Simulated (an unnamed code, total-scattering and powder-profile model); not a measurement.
## The PDF of RbFe

Space group Pm-3m (no. 221), a = 4.2666 Å.

```
site  atom    x    y    z
  1a    Rb    0    0    0
  1b    Fe  1/2  1/2  1/2
```

A made-up structure: cell and coordinates come from a PBE relaxation of a made-up starting structure.

G(r) = 4πr[ρ(r) − ρ₀] is calculated in real space: each pair gives a Gaussian of variance (Ui + Uj)(1 − δ₂/r² + Qbroad²r²) and weight bi bj/⟨b⟩², damped by exp(−(Qdamp r)²/2) and cut at Qmax. Settings: X-ray weights (bi = Z), Uiso Rb 0.0094, Fe 0.0122 Å², Qmax 18 Å⁻¹, Qdamp 0.06 Å⁻¹, Qbroad 0.02 Å⁻¹, δ₂ 2.5 Å², r up to 20.0 Å.

Q: Where are the maxima of G(r), and which pairs make the first ones?

| maximum (Å) | G (Å⁻²) | heaviest pairs near it |
| --- | --- | --- |
| 3.70 | 4.8 | Rb–Fe 3.695 Å, 8 per Rb on average |
| 4.26 | 2.8 | Rb–Rb 4.267 Å, 6 per Rb on average; Fe–Fe 4.267 Å, 6 per Fe on average |

Weights bi bj/⟨b⟩² an atom pair: Rb–Rb 1.38, Rb–Fe 0.97, Fe–Fe 0.68.

Maxima of clear prominence from the shortest distance on, r in Å (G in Å⁻²): 3.70 (4.8), 4.26 (2.8), 6.03 (3.6), 7.09 (6.4), 8.53 (-0.6), 9.43 (5.9), 10.45 (2.5), 11.08 (3.1), 12.07 (-0.9), 12.69 (7.2), 13.49 (0.4), 14.07 (2.3), 15.28 (4.0), 15.98 (2.1), 16.38 (3.6), 17.55 (2.5), 18.50 (2.4), 19.48 (4.3).

Partial contributions at the maxima (each with its share of the baseline):

```csv
r (Å),Rb-Rb,Rb-Fe,Fe-Fe
3.70,-0.4,5.5,-0.2
4.30,2.3,-0.7,1.0
6.00,3.0,-0.9,1.3
7.10,-0.5,7.1,-0.2
8.50,0.4,-1.2,0.1
9.40,1.7,3.3,0.8
10.40,2.5,-1.3,1.1
11.10,-1.0,4.6,-0.5
12.10,0.4,-1.4,0.1
12.70,1.6,4.9,0.7
13.50,1.4,-1.5,0.5
14.10,1.0,0.8,0.4
```

The run (unnamed code, cell relaxation, PBE, spin-polarised, RbFe, 2 atoms, k-mesh 6×6×6, cutoff 420 eV) took 4.3 s on 4 threads of Arm Neoverse V2, shared host.

[Logs are printed without paths, hosts, clocks, repeated set-up lines and the standing remarks that a program may print on its own settings, such as how far it seeks lower states.]

[A formula made up here can match a known compound.]
